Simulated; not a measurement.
**linear Pb chain: how converged is the conductance?**

Wanted: the settings that a converged conductance needs.

Main program and level: unnamed code; DFT PBE, plane waves, PAW; relaxation of a chain's period, in the first sound run; inputs show where later runs differ.

This is a report of a sequence of runs, with most program output left out.

## (1) Starting point

The cell holds 1 atom: 1 Pb. Its edges and angles: a = 7.500 Å, b = 7.500 Å, c = 2.716 Å, α = 90.0°, β = 90.0°, γ = 90.0°. Vacuum lies along a and b. The structure's axis is c.

## (2) Relaxing the period

Band widths follow the bond lengths, so the chain is relaxed first. The atoms and the third cell vector are free; the box across stays fixed as vacuum. Moments are seeded so that a magnetic state can form if it lies lower. A Fermi-Dirac smearing is set since the result may be a metal. The pressure printed is a third of the stress's trace over the whole box, vacuum included; only the stress along the axis is relaxed.

File input.yaml:

```yaml
crystal:
  lattice:
    - [7.5, 0.0, 0.0]
    - [0.0, 7.5, 0.0]
    - [0.0, 0.0, 2.7156]
  atoms:
    - { symbol: Pb, position: [0.5, 0.5, 0.0], spin: 0.5 }
magnetization:
  spin_polarized: true
kpoints:
  mp_grid: { grid: [1, 1, 30] }
scf:
  occupations: { method: fermi_dirac, width: 0.05 }
hamiltonian:
  xc: pbe
relax:
  cell: { fix: [a, b, alpha, beta, gamma] }
  max_steps: 60
```

Command:

```sh
$ dft run input.yaml --threads 4 --pin off --max-ram 8192MiB --backend cpu --events-out ev --progress --plain --runs-dir out
```

Elapsed: 6.2 s, on 4 threads of Arm Neoverse V2, shared host; peak memory 0.41 GiB.

Step by step:

```tsv
step	energy less that of the first step (eV)	largest force component (eV/Å)	pressure (GPa)	volume (Å³)
1	0.0000	0.0000	1.34	152.75
2	-0.0816	0.0000	0.41	160.20
3	-0.0870	0.0000	0.31	161.92
4	-0.0896	0.0000	0.19	164.20
5*	-0.0899	0.0000	0.19	164.20
```

Relaxation steps marked * repeat the geometry before them on a plane-wave basis chosen anew for their cell, so energy and pressure can jump there.

```tsv
cell as run	before	after	change
c (Å)	2.716	2.919	+7.5 %
```

Final coordinates:

```
Pb
1.0
     7.50000    0.00000    0.00000
     0.00000    7.50000    0.00000
     0.00000    0.00000    2.91907
Pb
1
Direct
  0.50000 0.50000 0.00000
```

Numbers from this step:

```yaml
energy_at_zero_smearing: -11905.0816 eV
cell_length_along_the_wire: 2.919 Å
```

The cell's length comes to 2.919 Å with no moment.

## (3) The open system, lattice sites 14, setting base run

This step: DFT PBE, plane waves, PAW; transmission of a junction in a chain.

System of this step: linear Pb chain, one atom replaced by Si. The cell holds 14 atoms: 13 Pb and 1 Si. Its edges and angles: a = 7.500 Å, b = 7.500 Å, c = 40.237 Å, α = 90.0°, β = 90.0°, γ = 90.0°. Vacuum lies along a and b. The structure's axis is c.

The base run has 14 atoms, a box of 7.5 Å, 420 eV and a smearing of 0.05 eV. The cell is read as a scatterer between two semi-infinite leads, named by two sites one period apart, and the states in its potential are matched to the leads' at each energy.

File input.yaml:

```yaml
crystal:
  lattice:
    - [7.5, 0.0, 0.0]
    - [0.0, 7.5, 0.0]
    - [0.0, 0.0, 40.2369269564]
  atoms:
    - { symbol: Pb, position: [0.5, 0.5, 0.0] }
    - { symbol: Pb, position: [0.5, 0.5, 0.072546947] }
    - { symbol: Pb, position: [0.5, 0.5, 0.145093894] }
    - { symbol: Pb, position: [0.5, 0.5, 0.217640841] }
    - { symbol: Pb, position: [0.5, 0.5, 0.290187788] }
    - { symbol: Pb, position: [0.5, 0.5, 0.362734735] }
    - { symbol: Pb, position: [0.5, 0.5, 0.435281683] }
    - { symbol: Si, position: [0.5, 0.5, 0.5] }
    - { symbol: Pb, position: [0.5, 0.5, 0.564718317] }
    - { symbol: Pb, position: [0.5, 0.5, 0.637265265] }
    - { symbol: Pb, position: [0.5, 0.5, 0.709812212] }
    - { symbol: Pb, position: [0.5, 0.5, 0.782359159] }
    - { symbol: Pb, position: [0.5, 0.5, 0.854906106] }
    - { symbol: Pb, position: [0.5, 0.5, 0.927453053] }
kpoints:
  mp_grid: { grid: [1, 1, 3] }
scf:
  occupations: { method: fermi_dirac, width: 0.05 }
hamiltonian:
  xc: pbe
output:
  transmission:
    e_range: [-2, 2]
    de: 0.035
    kmesh: [1, 1]
    reduced_basis: true
    leads: [[13, 0]]
  write_potential: true
  write_density: true
  volumetric_format: npy
```

Elapsed: 35 s, on 4 threads; peak memory 2.9 GiB.

This step gave:

- energy at zero smearing: -155399.7464 eV
- transmission at the energy nearest the Fermi level, one spin: 2.860
- channels at the energy nearest the Fermi level, one spin: 3
- step of the lead's Hamiltonian: 4.5 meV
- conductance of the lead as this run defines it: 3.000 G₀
- conductance of the junction: 2.859 G₀

Table of transmission, one spin by energy, zero at the Fermi level:

energy (eV), transmission, one spin and a bar from the least value:
```
    -2.00       0.86 
    -1.90       0.87 
    -1.79       0.88 
    -1.69       0.88 
    -1.58       0.88 
    -1.48       0.89 
    -1.37       0.89 
    -1.23       0.89 
    -1.12       0.89 #
    -1.02       0.90 #
    -0.92       0.90 #
    -0.81       0.90 #
    -0.70       0.90 #
    -0.60       2.24 ####################
    -0.49       2.58 #########################
    -0.39       2.70 ###########################
    -0.28       2.78 ############################
    -0.18       2.83 #############################
    -0.07       2.86 #############################
    -0.01       2.86 #############################
     0.07       2.86 #############################
     0.17       2.86 #############################
     0.28       2.86 #############################
     0.38       2.87 #############################
     0.48       2.88 #############################
     0.59       2.90 #############################
     0.69       2.91 ##############################
     0.80       2.92 ##############################
     0.91       2.93 ##############################
     1.01       2.93 ##############################
     1.04       2.93 ##############################
     1.11       2.93 ##############################
     1.22       2.93 ##############################
     1.36       2.92 ##############################
     1.47       2.91 ##############################
     1.57       2.89 #############################
     1.68       2.88 #############################
     1.78       2.87 #############################
     1.89       2.85 #############################
     1.99       2.83 ############################
```

Open channels of the lead, one spin against energy, zero at the Fermi level:

```tsv
energy (eV)	open channels of the lead, one spin
-2.000	1
-1.895	1
-1.790	1
-1.685	1
-1.615	1
-1.510	1
-1.405	1
-1.300	1
-1.195	1
-1.090	1
-0.985	1
-0.915	1
-0.810	1
-0.705	1
-0.600	3
-0.495	3
-0.390	3
-0.285	3
-0.215	3
-0.110	3
-0.005	3
0.100	3
0.205	3
0.310	3
0.415	3
0.485	3
0.590	3
0.695	3
0.800	3
0.905	3
1.010	3
1.115	3
1.185	3
1.290	3
1.395	3
1.500	3
1.605	3
1.710	3
1.815	3
1.885	3
```

By hand: the program gives 3.9378 × 10^14 S/m² over the cell's cross-section of 56.25 Å² = 5.625 × 10^-19 m², so one cell conducts 2.215 × 10^-4 S. Divided by G0 = 2e²/h = 7.748 × 10^-5 S this is 2.86 G0, a resistance of 4.51 kΩ.

The conductance is 2.86 G₀, with 3 channels a spin open in the lead. The lead's Hamiltonian steps by 4.5 meV, which the program lets pass, though it counts in the error estimate.

## (4) Transmission between the leads, lattice sites 8, k-mesh 1×1×6

System of this step: linear Pb chain, one atom replaced by Si. The cell holds 8 atoms: 7 Pb and 1 Si. Its edges and angles: a = 7.500 Å, b = 7.500 Å, c = 22.723 Å, α = 90.0°, β = 90.0°, γ = 90.0°. Vacuum lies along a and b. The structure's axis is c.

From the base run, the number of lead atoms is changed: the potential has to level off between the scatterer and its image for the ends to act as leads. Against the base run, the mesh along the wire has 6 points against 3.

File input.yaml:

```yaml
crystal:
  lattice:
    - [7.5, 0.0, 0.0]
    - [0.0, 7.5, 0.0]
    - [0.0, 0.0, 22.7225296894]
  atoms:
    - { symbol: Pb, position: [0.5, 0.5, 0.0] }
    - { symbol: Pb, position: [0.5, 0.5, 0.128465723] }
    - { symbol: Pb, position: [0.5, 0.5, 0.256931447] }
    - { symbol: Pb, position: [0.5, 0.5, 0.38539717] }
    - { symbol: Si, position: [0.5, 0.5, 0.5] }
    - { symbol: Pb, position: [0.5, 0.5, 0.61460283] }
    - { symbol: Pb, position: [0.5, 0.5, 0.743068553] }
    - { symbol: Pb, position: [0.5, 0.5, 0.871534277] }
kpoints:
  mp_grid: { grid: [1, 1, 6] }
scf:
  occupations: { method: fermi_dirac, width: 0.05 }
hamiltonian:
  xc: pbe
output:
  transmission:
    e_range: [-2, 2]
    de: 0.035
    kmesh: [1, 1]
    reduced_basis: true
    leads: [[7, 0]]
  write_potential: true
  write_density: true
  volumetric_format: npy
```

Elapsed: 23 s, on 4 threads; peak memory 1.9 GiB.

The run finished; it serves as a test, and its numbers are not taken as the result.

## (5) Transmission, lattice sites 10, k-mesh 1×1×5

System of this step: linear Pb chain, one atom replaced by Si. The cell holds 10 atoms: 9 Pb and 1 Si. Cell: a = 7.500 Å, b = 7.500 Å, c = 28.561 Å, α = 90.0°, β = 90.0°, γ = 90.0°. Vacuum lies along a and b. The structure's axis is c.

From the base run, the number of lead atoms is changed: the potential has to level off between the scatterer and its image for the ends to act as leads. Against the base run, the mesh along the wire has 5 points against 3.

File input.yaml:

```yaml
crystal:
  lattice:
    - [7.5, 0.0, 0.0]
    - [0.0, 7.5, 0.0]
    - [0.0, 0.0, 28.5606621117]
  atoms:
    - { symbol: Pb, position: [0.5, 0.5, 0.0] }
    - { symbol: Pb, position: [0.5, 0.5, 0.102205831] }
    - { symbol: Pb, position: [0.5, 0.5, 0.204411662] }
    - { symbol: Pb, position: [0.5, 0.5, 0.306617494] }
    - { symbol: Pb, position: [0.5, 0.5, 0.408823325] }
    - { symbol: Si, position: [0.5, 0.5, 0.5] }
    - { symbol: Pb, position: [0.5, 0.5, 0.591176675] }
    - { symbol: Pb, position: [0.5, 0.5, 0.693382506] }
    - { symbol: Pb, position: [0.5, 0.5, 0.795588338] }
    - { symbol: Pb, position: [0.5, 0.5, 0.897794169] }
kpoints:
  mp_grid: { grid: [1, 1, 5] }
scf:
  occupations: { method: fermi_dirac, width: 0.05 }
hamiltonian:
  xc: pbe
output:
  transmission:
    e_range: [-2, 2]
    de: 0.035
    kmesh: [1, 1]
    reduced_basis: true
    leads: [[9, 0]]
  write_potential: true
  write_density: true
  volumetric_format: npy
```

Elapsed: 26 s, on 4 threads; peak memory 2.2 GiB; 94 s of CPU time.

The two runs compared:

```tsv
quantity	unsound run	this run	difference
transmission at the energy nearest the Fermi level, one spin	2.8655	2.8499	0.0156
step of the lead's Hamiltonian (meV)	27.8	11.9	15.9
conductance of the junction (G₀)	2.8652	2.8496	0.0155
```

One result that differs is the step of the lead's Hamiltonian, 27.8 meV against 11.9 meV.

The transmission, one spin by energy, zero at the Fermi level:

energy (eV), transmission, one spin and a bar from the least value:
```
    -2.00       0.86 
    -1.90       0.87 
    -1.79       0.88 
    -1.69       0.88 
    -1.58       0.89 
    -1.48       0.89 
    -1.37       0.89 
    -1.23       0.89 
    -1.12       0.89 #
    -1.02       0.90 #
    -0.92       0.90 #
    -0.81       0.90 #
    -0.70       0.90 #
    -0.60       2.25 ####################
    -0.49       2.55 #########################
    -0.39       2.68 ##########################
    -0.28       2.76 ############################
    -0.18       2.81 ############################
    -0.07       2.84 #############################
    -0.01       2.85 #############################
     0.07       2.86 #############################
     0.17       2.86 #############################
     0.28       2.87 #############################
     0.38       2.87 #############################
     0.48       2.88 #############################
     0.59       2.89 #############################
     0.69       2.91 ##############################
     0.80       2.92 ##############################
     0.91       2.93 ##############################
     1.01       2.93 ##############################
     1.04       2.93 ##############################
     1.11       2.93 ##############################
     1.22       2.93 ##############################
     1.36       2.92 ##############################
     1.47       2.91 ##############################
     1.57       2.90 ##############################
     1.68       2.89 #############################
     1.78       2.87 #############################
     1.89       2.85 #############################
     1.99       2.83 #############################
```

The conductance is 2.85 G₀, with 3 channels a spin open in the lead. The conductance lies -0.3 % from that of the first transmission run. The lead's Hamiltonian steps by 11.9 meV, which the program lets pass, though it counts in the error estimate.

## (6) The open system, lattice sites 22, k-mesh 1×1×2

System of this step: linear Pb chain, one atom replaced by Si. The cell holds 22 atoms: 21 Pb and 1 Si. Its edges and angles: a = 7.500 Å, b = 7.500 Å, c = 63.589 Å, α = 90.0°, β = 90.0°, γ = 90.0°. Vacuum lies along a and b. The structure's axis is c.

From the base run, the number of lead atoms is changed: the potential has to level off between the scatterer and its image for the ends to act as leads. Against the base run, the mesh along the wire has 2 points against 3.

File input.yaml:

```yaml
crystal:
  lattice:
    - [7.5, 0.0, 0.0]
    - [0.0, 7.5, 0.0]
    - [0.0, 0.0, 63.5894566457]
  atoms:
    - { symbol: Pb, position: [0.5, 0.5, 0.0] }
    - { symbol: Pb, position: [0.5, 0.5, 0.045904877] }
    - { symbol: Pb, position: [0.5, 0.5, 0.091809755] }
    - { symbol: Pb, position: [0.5, 0.5, 0.137714632] }
    - { symbol: Pb, position: [0.5, 0.5, 0.18361951] }
    - { symbol: Pb, position: [0.5, 0.5, 0.229524387] }
    - { symbol: Pb, position: [0.5, 0.5, 0.275429264] }
    - { symbol: Pb, position: [0.5, 0.5, 0.321334142] }
    - { symbol: Pb, position: [0.5, 0.5, 0.367239019] }
    - { symbol: Pb, position: [0.5, 0.5, 0.413143897] }
    - { symbol: Pb, position: [0.5, 0.5, 0.459048774] }
    - { symbol: Si, position: [0.5, 0.5, 0.5] }
    - { symbol: Pb, position: [0.5, 0.5, 0.540951226] }
    - { symbol: Pb, position: [0.5, 0.5, 0.586856103] }
    - { symbol: Pb, position: [0.5, 0.5, 0.632760981] }
    - { symbol: Pb, position: [0.5, 0.5, 0.678665858] }
    - { symbol: Pb, position: [0.5, 0.5, 0.724570736] }
    - { symbol: Pb, position: [0.5, 0.5, 0.770475613] }
    - { symbol: Pb, position: [0.5, 0.5, 0.81638049] }
    - { symbol: Pb, position: [0.5, 0.5, 0.862285368] }
    - { symbol: Pb, position: [0.5, 0.5, 0.908190245] }
    - { symbol: Pb, position: [0.5, 0.5, 0.954095123] }
kpoints:
  mp_grid: { grid: [1, 1, 2] }
scf:
  occupations: { method: fermi_dirac, width: 0.05 }
hamiltonian:
  xc: pbe
output:
  transmission:
    e_range: [-2, 2]
    de: 0.035
    kmesh: [1, 1]
    reduced_basis: true
    leads: [[21, 0]]
  write_potential: true
  write_density: true
  volumetric_format: npy
```

It took 79 s on 4 threads; peak memory 6.3 GiB.

The conductance is 2.87 G₀, with 3 channels a spin open in the lead. The conductance lies +0.3 % from that of the first transmission run. The lead's Hamiltonian steps by 17.3 meV, which the program lets pass, though it counts in the error estimate.

## (7) Transmission between the leads, box width 5 Å

System of this step: linear Pb chain, one atom replaced by Si. The cell holds 14 atoms: 13 Pb and 1 Si. Its edges and angles: a = 5.000 Å, b = 5.000 Å, c = 40.237 Å, α = 90.0°, β = 90.0°, γ = 90.0°. The structure's axis is c.

From the base run, the box is changed in width: a narrow box couples the chain to its images, a wide one costs plane waves.

File input.yaml:

```yaml
crystal:
  lattice:
    - [5.0, 0.0, 0.0]
    - [0.0, 5.0, 0.0]
    - [0.0, 0.0, 40.2369269564]
  atoms:
    - { symbol: Pb, position: [0.5, 0.5, 0.0] }
    - { symbol: Pb, position: [0.5, 0.5, 0.072546947] }
    - { symbol: Pb, position: [0.5, 0.5, 0.145093894] }
    - { symbol: Pb, position: [0.5, 0.5, 0.217640841] }
    - { symbol: Pb, position: [0.5, 0.5, 0.290187788] }
    - { symbol: Pb, position: [0.5, 0.5, 0.362734735] }
    - { symbol: Pb, position: [0.5, 0.5, 0.435281683] }
    - { symbol: Si, position: [0.5, 0.5, 0.5] }
    - { symbol: Pb, position: [0.5, 0.5, 0.564718317] }
    - { symbol: Pb, position: [0.5, 0.5, 0.637265265] }
    - { symbol: Pb, position: [0.5, 0.5, 0.709812212] }
    - { symbol: Pb, position: [0.5, 0.5, 0.782359159] }
    - { symbol: Pb, position: [0.5, 0.5, 0.854906106] }
    - { symbol: Pb, position: [0.5, 0.5, 0.927453053] }
kpoints:
  mp_grid: { grid: [1, 1, 3] }
scf:
  occupations: { method: fermi_dirac, width: 0.05 }
hamiltonian:
  xc: pbe
output:
  transmission:
    e_range: [-2, 2]
    de: 0.035
    kmesh: [1, 1]
    reduced_basis: true
    leads: [[13, 0]]
  write_potential: true
  write_density: true
  volumetric_format: npy
```

Elapsed: 16 s, on 4 threads; peak memory 1.4 GiB; 56 s of CPU time.

The run finished; it serves as a test, and its numbers are not taken as the result.

The two runs compared:

```tsv
quantity	this run	sound run	difference
energy at zero smearing (eV)	-155390.35	-155399.75	9.40
transmission at the energy nearest the Fermi level, one spin	2.8998	2.8595	0.0402
step of the lead's Hamiltonian (meV)	8	4.5	3.5
conductance of the lead as this run defines it (G₀)	3.0000	3.0000	8.1e-6
conductance of the junction (G₀)	2.8982	2.8588	0.0394
```

The two runs differ clearly in the step of the lead's Hamiltonian: 8 meV against 4.5 meV.

## (8) The open system, box width 6 Å

The cell differs from the one that the last finished run ended in (a 5.000 → 6.000 Å, b 5.000 → 6.000 Å).

input.yaml: that of step 7 with these lines changed.

```diff
@@ -2,4 +2,4 @@
   lattice:
-    - [5.0, 0.0, 0.0]
-    - [0.0, 5.0, 0.0]
+    - [6.0, 0.0, 0.0]
+    - [0.0, 6.0, 0.0]
     - [0.0, 0.0, 40.2369269564]
```

Elapsed: 24 s, on 4 threads; peak memory 2 GiB.

Table of transmission, one spin by energy, zero at the Fermi level:

```tsv
energy (eV)	transmission, one spin
-2.000	0.896
-1.895	0.898
-1.790	0.898
-1.685	0.898
-1.615	0.898
-1.510	0.899
-1.405	0.900
-1.300	0.901
-1.195	0.902
-1.090	0.904
-0.985	0.907
-0.915	0.908
-0.810	0.911
-0.705	0.913
-0.600	2.13
-0.495	2.55
-0.390	2.73
-0.285	2.83
-0.215	2.86
-0.110	2.88
-0.005	2.88
0.100	2.87
0.205	2.87
0.310	2.87
0.415	2.88
0.485	2.89
0.590	2.90
0.695	2.91
0.800	2.93
0.905	2.93
1.010	2.94
1.080	2.94
1.115	2.94
1.185	2.94
1.290	2.93
1.395	2.92
1.500	2.91
1.605	2.89
1.710	2.87
1.815	2.85
1.885	2.84
```

The conductance is 2.88 G₀, with 3 channels a spin open in the lead. The conductance lies +0.6 % from that of the first transmission run. The cell's energy moves by +3.47 eV against the base run, a measure of how much the chain feels its images. The lead's Hamiltonian steps by 7.9 meV, which the program lets pass, though it counts in the error estimate.

## (9) Transmission, box width 10 Å

The cell differs from that of the last finished run only in the vacuum's length (a 6.000 → 10.000 Å, b 6.000 → 10.000 Å).

input.yaml: that of step 8 with these lines changed.

```diff
@@ -2,4 +2,4 @@
   lattice:
-    - [6.0, 0.0, 0.0]
-    - [0.0, 6.0, 0.0]
+    - [10.0, 0.0, 0.0]
+    - [0.0, 10.0, 0.0]
     - [0.0, 0.0, 40.2369269564]
```

It took 2.2 min on 4 threads; peak memory 5 GiB.

The conductance is 2.86 G₀, with 3 channels a spin open in the lead. The conductance lies -0.1 % from that of the first transmission run. The cell's energy moves by -0.92 eV against the base run, a measure of how much the chain feels its images. The lead's Hamiltonian steps by 5.0 meV, which the program lets pass, though it counts in the error estimate.

## (10) The open system, 14 atoms, cutoff 250 eV

From the base run, the cutoff is changed: it sets the number of plane waves, and with it time and memory. Against the base run, the cutoff is 250 eV against 420.

input.yaml: that of step 9 with these lines changed.

```diff
@@ -2,4 +2,4 @@
   lattice:
-    - [10.0, 0.0, 0.0]
-    - [0.0, 10.0, 0.0]
+    - [7.5, 0.0, 0.0]
+    - [0.0, 7.5, 0.0]
     - [0.0, 0.0, 40.2369269564]
@@ -36 +36,3 @@
   volumetric_format: npy
+basis:
+  ecutwfc: "250 eV"
```

Wall time 21 s (4 threads); peak memory 1.5 GiB; 67 s of CPU time.

The run finished; it serves as a test, and its numbers are not taken as the result.

The two runs compared:

```tsv
quantity	this run	sound run	difference
energy at zero smearing (eV)	-155391.62	-155399.75	8.13
transmission at the energy nearest the Fermi level, one spin	2.8630	2.8595	0.00342
step of the lead's Hamiltonian (meV)	4.3	4.5	-0.200
conductance of the junction (G₀)	2.8623	2.8588	0.00356
```

(Part 1 of 2 ends here.)

[Logs are printed without paths, hosts, clocks, repeated set-up lines and the standing remarks that a program may print on its own settings, such as how far it seeks lower states.]

[Hosts, paths, dates, database ids (printed as entryN), source tags and the programs' standing remarks are cut or masked in the printed files.]
